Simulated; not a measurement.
# Rb3Sb (model cell, started as anti-ReO3 type): a soft mode frozen in, part 2 of 3

Which phase does Rb3Sb (model cell, started as anti-ReO3 type) fall into along its unstable mode, and how much energy does it gain?

DFT PBEsol, scalar-relativistic, plane waves, PAW; PAW set soft_1.

So far, highest frequency on the path or at a solved wavevector (cm⁻¹): step 2 (the dispersion) 104. Also lowest frequency on the path (cm⁻¹): step 2 -12.0.

The structure was built from a prototype and need not be the compound's stable phase.

### Step 4. The mode frozen in, largest atomic shift 0.45 Å

The atoms are moved along the unstable eigenvector, the largest shift by 0.45 Å, with the cell fixed.

input.yaml reads:

```yaml
crystal:
  lattice:
    - [7.1098510963, 7.1098510963, 0.0]
    - [7.1098510963, 0.0, 7.1098510963]
    - [7.1098510963, 0.0, -7.1098510963]
  atoms:
    - { symbol: Sb, position: [0.0, 0.0, 0.0] }
    - { symbol: Sb, position: [0.0, 0.5, 0.5] }
    - { symbol: Rb, position: [0.044754531, 0.25, 0.205245469] }
    - { symbol: Rb, position: [-0.044754531, 0.75, 0.794754531] }
    - { symbol: Rb, position: [0.5, 0.705245469, 0.75] }
    - { symbol: Rb, position: [0.5, 0.294754531, 0.25] }
    - { symbol: Rb, position: [0.044754531, 0.205245469, 0.705245469] }
    - { symbol: Rb, position: [-0.044754531, 0.794754531, 0.294754531] }
kpoints:
  mp_grid: { grid: [6, 6, 6] }
hamiltonian:
  xc: pbesol
  pseudopotentials: { kind: paw, paw: { folder: soft_1 }, xc_functional: pbe }
scf:
  occupations: { method: methfessel_paxton, width: 0.2 }
output:
  forces: true
  stress: true
  eigenvalues: true
```

On the command line:

```console
> dft run input.yaml --threads 4 --pin off --max-ram 10240MiB --backend cpu --events-out ev --progress --plain --runs-dir out
```

Numbers of over 12 decimals in the logs are rounded to 6 here.

Log:

```text
[...]
Crystal: 8 atoms, lattice volume = 718.806 Å³
Basis set: ecut = 420 eV, 14163 PW (Γ), exchange–correlation on 144×144×144 points (8 copies of the dense FFT grid, shifted against one another)
Bands: 51, of which v1, the nominal top of the filled ones, is band 42 counted from 1 (41 counted from 0)
Symmetry: 12 space group operations
[...]
k-points: 32 of 216
[...]
k-point 0: bands = [... 38 lower, 0.5447, 1.1507, 1.3501, 1.3503, 1.3503, 2.9161, 3.1217, 3.1217, ... 5 higher]
  k-point 1: bands = [... 38 lower, 0.5859, 1.0298, 1.2730, 1.2754, 1.5322, 2.7176, 3.1492, 3.1682, ... 5 higher]
  k-point 2: bands = [... 38 lower, 0.7056, 0.8880, 1.0880, 1.0951, 1.8432, 2.4790, 3.2143, 3.2194, ... 5 higher]
  k-point 31: bands = [... 38 lower, 0.8830, 0.8830, 0.8830, 0.8830, 2.1920, 2.1920, 3.2904, 3.2904, ... 5 higher]
[key lines of the parts left out:]
SCF converged after 8 iterations
Free energy (F): -32119.952168 eV
Fermi energy:    1.429462 eV
P = ⅓ Tr σ = -0.1592 GPa (-1.592 kbar)
```

Wall time 28 s (4 threads of Arm Neoverse V1, shared host); peak memory 1.7 GiB; 1.8 min of CPU time.

Numbers from this step:

```yaml
pressure: -0.1592 GPa
energy_from_the_undistorted_cell: -2.054 meV/atom
```

The energy, extrapolated to zero smearing, is -2.05 meV/atom against the undistorted cell.

The run ends at a pressure of -0.16 GPa, with forces up to 0.0046 eV/Å.

### Step 5. Energy along the mode, all amplitudes (two of the runs are shown above)

An imaginary frequency means negative curvature, so the energy should fall and then rise again as anharmonic terms take over.

This step gave:

- depth at the lowest point sampled: 2.054 meV/atom
- largest atomic shift at that point: 0.45 Å

Energy from the parent against largest atomic shift:

```
largest atomic shift (Å)  energy from the parent (meV/atom)
                   0.000                                  0
                   0.040                             -0.027
                   0.080                             -0.105
                   0.140                             -0.314
                   0.220                             -0.729
                   0.320                              -1.36
                   0.450                              -2.05
                   0.600                              -1.95
```

Displacement at unit largest shift by atom:

```
atom   x (Å)   y (Å)   z (Å)   size
 Sb1   0.000   0.000   0.000  0.000
 Sb2   0.000   0.000   0.000  0.000
 Rb3   0.000   0.707   0.707  1.000
 Rb4   0.000  -0.707  -0.707  1.000
 Rb5  -0.707   0.000  -0.707  1.000
 Rb6   0.707   0.000   0.707  1.000
 Rb7  -0.707   0.707   0.000  1.000
 Rb8   0.707  -0.707   0.000  1.000
```

The lowest of the steps tried is at 0.45 Å, 2.05 meV/atom below the parent; the bottom of the well need not coincide with a step.

### Step 6. Relaxation from the frozen mode

Starting from the lowest point found, all atoms and the cell are let go, so that strain and other modes of the same symmetry can join in.

Changes to input.yaml since step 4:

```diff
@@ -25 +25,6 @@
   eigenvalues: true
+relax:
+  adjacent_minimum: "off"
+  f_tol: 0.002
+  max_steps: 120
+  cell: { stress_tol: 0.03 }
```

Log:

```text
[...]
Crystal: 8 atoms, lattice volume = 718.806 Å³
Basis set: ecut = 420 eV, 14163 PW (Γ), exchange–correlation on 144×144×144 points (8 copies of the dense FFT grid, shifted against one another)
Bands: 51, of which v1, the nominal top of the filled ones, is band 42 counted from 1 (41 counted from 0)
Symmetry: 12 space group operations
[...]
k-points: 32 of 216
[...]
SCF iter   1: F=—  HF=-32121.920084 eV  |F-HF|=—  |Δ(HF+E_count)|=         —  Δρ=1.90e-2  dr2=4.74e0  ethr=3.10e-3  ⟨swp⟩=9.5  Hψ=7606  notcnv=0
[...]
SCF iter   8: F=-32119.952168 eV  HF=-32119.952168 eV  |F-HF|=5.17e-9  |Δ(HF+E_count)|=   1.61e-7  S|Δr|=    0.00e0  Δρ=1.55e-6  dr2=4.87e-8  ethr=1.19e-10  ⟨swp⟩=20.8  Hψ=10703  notcnv=0
SCF 1 converged in 8 iterations: F = -32119.952168 eV  dr2 = 4.87e-8
[...]
relax step   1: F+E_penalty+E_count = -32119.95216767 eV  Δ(F+E_penalty+E_count) = +0.000e0 eV  max|allowed force component| = 3.262e-3 eV/Å  Δτ_max = 0.0000 Å  P = -0.159 GPa  Ω = 718.806 Å³  (8 SCF iters, dr2 threshold 1.00e-7 eV, accepted)
Crystal: 8 atoms, lattice volume = 712.129 Å³
Basis set: ecut = 420 eV, 13851 PW (Γ), exchange–correlation on 144×144×144 points (8 copies of the dense FFT grid, shifted against one another)
[...]
SCF iter   5: F=-32119.958784 eV  HF=-32119.958784 eV  |F-HF|=1.06e-8  |Δ(HF+E_count)|=   6.53e-8  S|Δr|=    0.00e0  Δρ=1.98e-6  dr2=3.90e-8  ethr=8.49e-11  ⟨swp⟩=10.0  Hψ=8859  notcnv=0
SCF 2 converged in 5 iterations: F = -32119.958784 eV  dr2 = 3.90e-8
[...]
relax step   2: F+E_penalty+E_count = -32119.95878378 eV  Δ(F+E_penalty+E_count) = -6.616e-3 eV  max|allowed force component| = 6.003e-3 eV/Å  Δτ_max = 0.0165 Å  P = -0.119 GPa  Ω = 712.129 Å³  energy of the carried Pulay correction = +5.917e-5 eV  (5 SCF iters, dr2 threshold 7.13e-8 eV, accepted)
Crystal: 8 atoms, lattice volume = 676.912 Å³
Basis set: ecut = 420 eV, 13305 PW (Γ), exchange–correlation on 144×144×144 points (8 copies of the dense FFT grid, shifted against one another)
[...]
SCF iter   7: F=-32119.990874 eV  HF=-32119.990874 eV  |F-HF|=4.38e-9  |Δ(HF+E_count)|=   3.50e-8  S|Δr|=    0.00e0  Δρ=8.18e-7  dr2=5.05e-9  ethr=4.88e-11  ⟨swp⟩=11.2  Hψ=8588  notcnv=0
SCF 3 converged in 7 iterations: F = -32119.990874 eV  dr2 = 5.05e-9
relax step   3: F+E_penalty+E_count = -32119.99087444 eV  Δ(F+E_penalty+E_count) = -3.209e-2 eV  max|allowed force component| = 1.889e-2 eV/Å  Δτ_max = 0.1953 Å  P = +0.017 GPa  Ω = 676.912 Å³  energy of the carried Pulay correction = +3.807e-4 eV  (7 SCF iters, dr2 threshold 4.10e-8 eV, accepted)
[... from here on, the SCF cycles and remarks between the steps are left out ...]
relax step   4: F+E_penalty+E_count = -32120.02157053 eV  Δ(F+E_penalty+E_count) = -3.070e-2 eV  max|allowed force component| = 1.513e-2 eV/Å  Δτ_max = 0.1950 Å  P = -0.037 GPa  Ω = 658.505 Å³  energy of the carried Pulay correction = +5.553e-4 eV  (7 SCF iters, dr2 threshold 2.23e-8 eV, accepted)
relax step   5: F+E_penalty+E_count = -32120.05144227 eV  Δ(F+E_penalty+E_count) = -2.987e-2 eV  max|allowed force component| = 6.654e-3 eV/Å  Δτ_max = 0.1950 Å  P = -0.090 GPa  Ω = 635.778 Å³  energy of the carried Pulay correction = +7.774e-4 eV  (7 SCF iters, dr2 threshold 1.43e-8 eV, accepted)
relax step   6: F+E_penalty+E_count = -32120.08208193 eV  Δ(F+E_penalty+E_count) = -3.064e-2 eV  max|allowed force component| = 1.320e-3 eV/Å  Δτ_max = 0.1951 Å  P = -0.081 GPa  Ω = 604.540 Å³  energy of the carried Pulay correction = +1.095e-3 eV  (7 SCF iters, dr2 threshold 4.01e-8 eV, accepted)
relax step   7: F+E_penalty+E_count = -32120.10821900 eV  Δ(F+E_penalty+E_count) = -2.614e-2 eV  max|allowed force component| = 2.821e-3 eV/Å  Δτ_max = 0.1951 Å  P = -0.020 GPa  Ω = 568.617 Å³  energy of the carried Pulay correction = +1.480e-3 eV  (7 SCF iters, dr2 threshold 4.43e-8 eV, accepted)
relax step   8: F+E_penalty+E_count = -32120.12181487 eV  Δ(F+E_penalty+E_count) = -1.360e-2 eV  max|allowed force component| = 8.957e-3 eV/Å  Δτ_max = 0.1951 Å  P = +0.109 GPa  Ω = 529.685 Å³  energy of the carried Pulay correction = +1.922e-3 eV  (7 SCF iters, dr2 threshold 3.64e-8 eV, accepted)
relax step   9: F+E_penalty+E_count = -32120.13467969 eV  Δ(F+E_penalty+E_count) = -1.286e-2 eV  max|allowed force component| = 6.926e-3 eV/Å  Δτ_max = 0.0418 Å  P = +0.161 GPa  Ω = 532.490 Å³  energy of the carried Pulay correction = +1.889e-3 eV  (5 SCF iters, dr2 threshold 2.08e-7 eV, accepted)
relax step  10: F+E_penalty+E_count = -32120.16744449 eV  Δ(F+E_penalty+E_count) = -3.276e-2 eV  max|allowed force component| = 1.742e-3 eV/Å  Δτ_max = 0.0247 Å  P = -0.008 GPa  Ω = 545.230 Å³  energy of the carried Pulay correction = +1.742e-3 eV  (6 SCF iters, dr2 threshold 2.67e-7 eV, accepted)
relax step  11: F+E_penalty+E_count = -32120.17446566 eV  Δ(F+E_penalty+E_count) = -7.021e-3 eV  max|allowed force component| = 5.232e-3 eV/Å  Δτ_max = 0.0338 Å  P = -0.025 GPa  Ω = 539.446 Å³  energy of the carried Pulay correction = +1.809e-3 eV  (7 SCF iters, dr2 threshold 1.53e-8 eV, accepted)
relax step  12: F+E_penalty+E_count = -32120.17615419 eV  Δ(F+E_penalty+E_count) = -1.689e-3 eV  max|allowed force component| = 1.315e-3 eV/Å  Δτ_max = 0.0147 Å  P = +0.011 GPa  Ω = 532.573 Å³  energy of the carried Pulay correction = +1.888e-3 eV  (7 SCF iters, dr2 threshold 5.27e-9 eV, accepted)
relax step  13: F+E_penalty+E_count = -32120.17632230 eV  Δ(F+E_penalty+E_count) = -1.681e-4 eV  max|allowed force component| = 8.217e-5 eV/Å  Δτ_max = 0.0070 Å  P = -0.000 GPa  Ω = 534.971 Å³  energy of the carried Pulay correction = +1.860e-3 eV  (8 SCF iters, accepted)
Basis set: ecut = 420 eV, 10367 PW (Γ), exchange–correlation on 144×120×144 points (8 copies of the dense FFT grid, shifted against one another)
[...]
SCF iter   6: F=-32120.175514 eV  HF=-32120.175514 eV  |F-HF|=1.09e-11  |Δ(HF+E_count)|=  1.09e-11  S|Δr|=    0.00e0  Δρ=2.58e-8  dr2=7.51e-12  ethr=1.00e-12  ⟨swp⟩=8.0  Hψ=8471  notcnv=0
SCF 14 converged in 6 iterations: F = -32120.175514 eV  dr2 = 7.51e-12
relax step  14: F+E_penalty+E_count = -32120.17551361 eV  Δ(F+E_penalty+E_count) = +8.087e-4 eV  max|allowed force component| = 7.831e-5 eV/Å  Δτ_max = 0.0000 Å  P = -0.001 GPa  Ω = 534.971 Å³  stress off target by 2.10e-3 GPa  SCF on the basis re-selected at this cell (its energy is not comparable with the rows above)  (6 SCF iters)
basis re-selected at this cell: Δ(F+E_penalty+E_count) = +8.087e-4 eV, ΔP = -0.000 GPa vs the last step (what re-selecting the basis moved, of the pressure what is left beyond the Pulay correction that the steps carried, after the strain that the cell walked since its last selection, with what the two solves' SCF thresholds leave and, on support functions, any second-order correction that the steps lacked; it is no measure of the basis error at this ecutwfc). The dense FFT grid was sized anew with the basis: this SCF ran on 72×60×72 points, the steps before it on 72×72×72, so part of this shift can come from that change (see relax.cell in the input reference). [rest of the remark cut]
SCF converged after 6 iterations
[...]
Free energy (F): -32120.175514 eV
[...]
Internal energy: -32120.199898 eV  (E = F + TS)
E sigma→0 (E₀):  -32120.181610 eV
Entropy (-TS):   0.024384 eV (3.048 meV/atom)
Fermi energy:    2.573128 eV
[...]
--- Forces (eV/Å), atoms counted from 1 ---
  atom   1  Sb    -0.00000000     0.00000000     0.00000000
  atom   2  Sb     0.00000000     0.00000000    -0.00000000
  atom   3  Rb    -0.00000000     0.00007831     0.00007831
  atom   4  Rb     0.00000000    -0.00007831    -0.00007831
  atom   5  Rb    -0.00007831    -0.00000000    -0.00007831
  atom   6  Rb     0.00007831     0.00000000     0.00007831
  atom   7  Rb    -0.00007831     0.00007831     0.00000000
  atom   8  Rb     0.00007831    -0.00007831    -0.00000000
  max |Σ_I F_I| component: 2.31e-18 eV/Å
--- Stress (GPa, compression-positive) ---
       -0.000767       0.001332      -0.001332
        0.001332      -0.000767      -0.001332
       -0.001332      -0.001332      -0.000767
  P = ⅓ Tr σ = -0.0008 GPa (-0.008 kbar)
--- Band table (eV; the first three rows and the last of 32) ---
  k-point 0: bands = [... 38 lower, 1.9405, 2.1390, 2.4351, 2.4351, 2.4757, 3.9193, 4.0960, 4.5161, ... 5 higher]
  k-point 1: bands = [... 38 lower, 1.9293, 2.1560, 2.3588, 2.4100, 2.6904, 3.8864, 3.9999, 4.5566, ... 5 higher]
  k-point 2: bands = [... 38 lower, 1.8912, 2.1180, 2.1921, 2.2628, 3.1692, 3.7373, 4.1163, 4.3804, ... 5 higher]
  k-point 31: bands = [... 38 lower, 2.1634, 2.1634, 2.1634, 2.1634, 3.2729, 3.2729, 4.6151, 4.6151, ... 5 higher]
--- Relaxed structure (13 steps of the walk, 13 accepted, 1 SCFs on fresh bases) ---
  F+E_penalty+E_count = -32120.17551361 eV   max|allowed force component| = 7.831e-5 eV/Å   (the final SCF, on the basis selected at the relaxed cell)
  cell:  # Å, volume = 534.9708 Å³
    - [7.108892, 7.108892, -1.222698]
    - [5.886195, 0.0, 5.886195]
    - [7.108892, 1.222698, -7.108892]
  atoms:
    - { symbol: Sb, position: [-5.184760322714891e-19, 0, 0] }
    - { symbol: Sb, position: [6.938893903907228e-18, 0.500000, 0.500000] }
    - { symbol: Rb, position: [0.160344, 0.25, 0.089656] }
    - { symbol: Rb, position: [-0.160344, 0.750000, 0.910344] }
    - { symbol: Rb, position: [0.500000, 0.589656, 0.75] }
    - { symbol: Rb, position: [0.500000, 0.410344, 0.250000] }
    - { symbol: Rb, position: [0.160344, 0.089656, 0.589656] }
    - { symbol: Rb, position: [-0.160344, 0.910344, 0.410344] }
```

Run time: 5 min. Hardware: 4 threads; peak memory 1.7 GiB; 20 min of CPU time.

The steps of the relaxation:

```
step  energy less that of the first step (eV)  largest force component (eV/Å)  pressure (GPa)  volume (Å³)
   1                                   0.0000                          0.0033           -0.16       718.81
   2                                  -0.0066                          0.0060           -0.12       712.13
   3                                  -0.0387                          0.0189            0.02       676.91
   4                                  -0.0694                          0.0151           -0.04       658.50
   5                                  -0.0993                          0.0067           -0.09       635.78
   6                                  -0.1299                          0.0013           -0.08       604.54
   7                                  -0.1561                          0.0028           -0.02       568.62
   8                                  -0.1696                          0.0090            0.11       529.69
   9                                  -0.1825                          0.0069            0.16       532.49
  10                                  -0.2153                          0.0017           -0.01       545.23
  11                                  -0.2223                          0.0052           -0.03       539.45
  12                                  -0.2240                          0.0013            0.01       532.57
  13                                  -0.2242                          0.0001            0.00       534.97
 14*                                  -0.2233                          0.0001            0.00       534.97
```

Relaxation steps marked * repeat the geometry before them on a plane-wave basis chosen anew for their cell, so energy and pressure can jump there.

The run keeps the 12 symmetry operations that it works with, so distortions that break them were not tested.

```
     cell as run  before   after   change
           a (Å)  10.055  10.128   +0.7 %
           b (Å)  10.055   8.324  -17.2 %
           c (Å)  10.055  10.128   +0.7 %
           β (°)   60.00   48.53  -19.1 %
           γ (°)   60.00   65.73   +9.6 %
volume (Å³/atom)   89.85   66.87  -25.6 %
```

The atoms that moved most (Å, as changes of fractional coordinates times the final cell):

```
atom      dx      dy      dz  length
 Rb7  -0.680   0.680   0.000   0.962
 Rb5  -0.680   0.000  -0.680   0.962
 Rb3   0.000   0.680   0.680   0.962
 Rb8   0.680  -0.680   0.000   0.962
 Rb4   0.000  -0.680  -0.680   0.962
 Rb6   0.680   0.000   0.680   0.962
```

Numbers from this step:

| Property | Result |
| --- | --- |
| pressure | -7.67e-4 GPa |
| volume per atom | 66.87 Å³ |

The distorted start has space group R-3c; the relaxation ends in R-3c.

### Step 7. The new phase in its own primitive cell

The relaxed structure is symmetrised, reduced to its primitive cell and relaxed tightly, as its phonons need.

input.yaml, the sections that differ from step 6:

```yaml
crystal:
  lattice:
    - [4.1621682273, 2.4030289465, 8.91456646]
    - [-4.1621682273, 2.4030289465, 8.91456646]
    - [0.0, -4.8060578929, 8.91456646]
  atoms:
    - { symbol: Sb, position: [0.0, 0.0, 0.0] }
    - { symbol: Sb, position: [0.5, 0.5, 0.5] }
    - { symbol: Rb, position: [0.25, 0.9103444826, 0.5896555174] }
    - { symbol: Rb, position: [0.75, 0.0896555174, 0.4103444826] }
    - { symbol: Rb, position: [0.5896555174, 0.25, 0.9103444826] }
    - { symbol: Rb, position: [0.4103444826, 0.75, 0.0896555174] }
    - { symbol: Rb, position: [0.0896555174, 0.4103444826, 0.75] }
    - { symbol: Rb, position: [0.9103444826, 0.5896555174, 0.25] }
relax:
  adjacent_minimum: "off"
  f_tol: 0.001
  max_steps: 60
  cell: { stress_tol: 0.01 }
# kpoints, hamiltonian, scf, output: as in step 6
```

Log:

```text
[...]
Crystal: 8 atoms, lattice volume = 534.971 Å³
Basis set: ecut = 420 eV, 10367 PW (Γ), exchange–correlation on 144×144×144 points (8 copies of the dense FFT grid, shifted against one another)
Bands: 51, of which v1, the nominal top of the filled ones, is band 42 counted from 1 (41 counted from 0)
Symmetry: 12 space group operations
[...]
k-points: 32 of 216
[...]
atoms:
    - { symbol: Sb, position: [0.0, 0.0, 0.0] }
    - { symbol: Sb, position: [0.500000, 0.500000, 0.500000] }
    - { symbol: Rb, position: [0.25, 0.910344, 0.589656] }
    - { symbol: Rb, position: [0.750000, 0.089656, 0.410344] }
    - { symbol: Rb, position: [0.589656, 0.250000, 0.910344] }
    - { symbol: Rb, position: [0.410344, 0.750000, 0.089656] }
    - { symbol: Rb, position: [0.0896555174, 0.410344, 0.750000] }
    - { symbol: Rb, position: [0.910344, 0.589656, 0.250000] }
[key lines of the parts left out:]
SCF converged after 6 iterations
Free energy (F): -32120.175514 eV
Fermi energy:    2.573127 eV
P = ⅓ Tr σ = -0.0008 GPa (-0.008 kbar)
```

Run time: 37 s. Hardware: 4 threads; peak memory 1.4 GiB; 2.4 min of CPU time.

Little changed from the start: no atom moved by 0.005 Å and no cell edge by 0.1 %.

The largest force component left is 0.11 meV/Å and the pressure is -0.001 GPa, within the tolerances set. The cell now holds 66.87 Å³/atom.

(Continued in part 3 of 3.)

[Logs are printed without paths, hosts, clocks, repeated set-up lines and the standing remarks that a program may print on its own settings, such as how far it seeks lower states.]

[Hosts, paths, dates, database ids (printed as entryN), source tags and the programs' standing remarks are cut or masked in the printed files.]
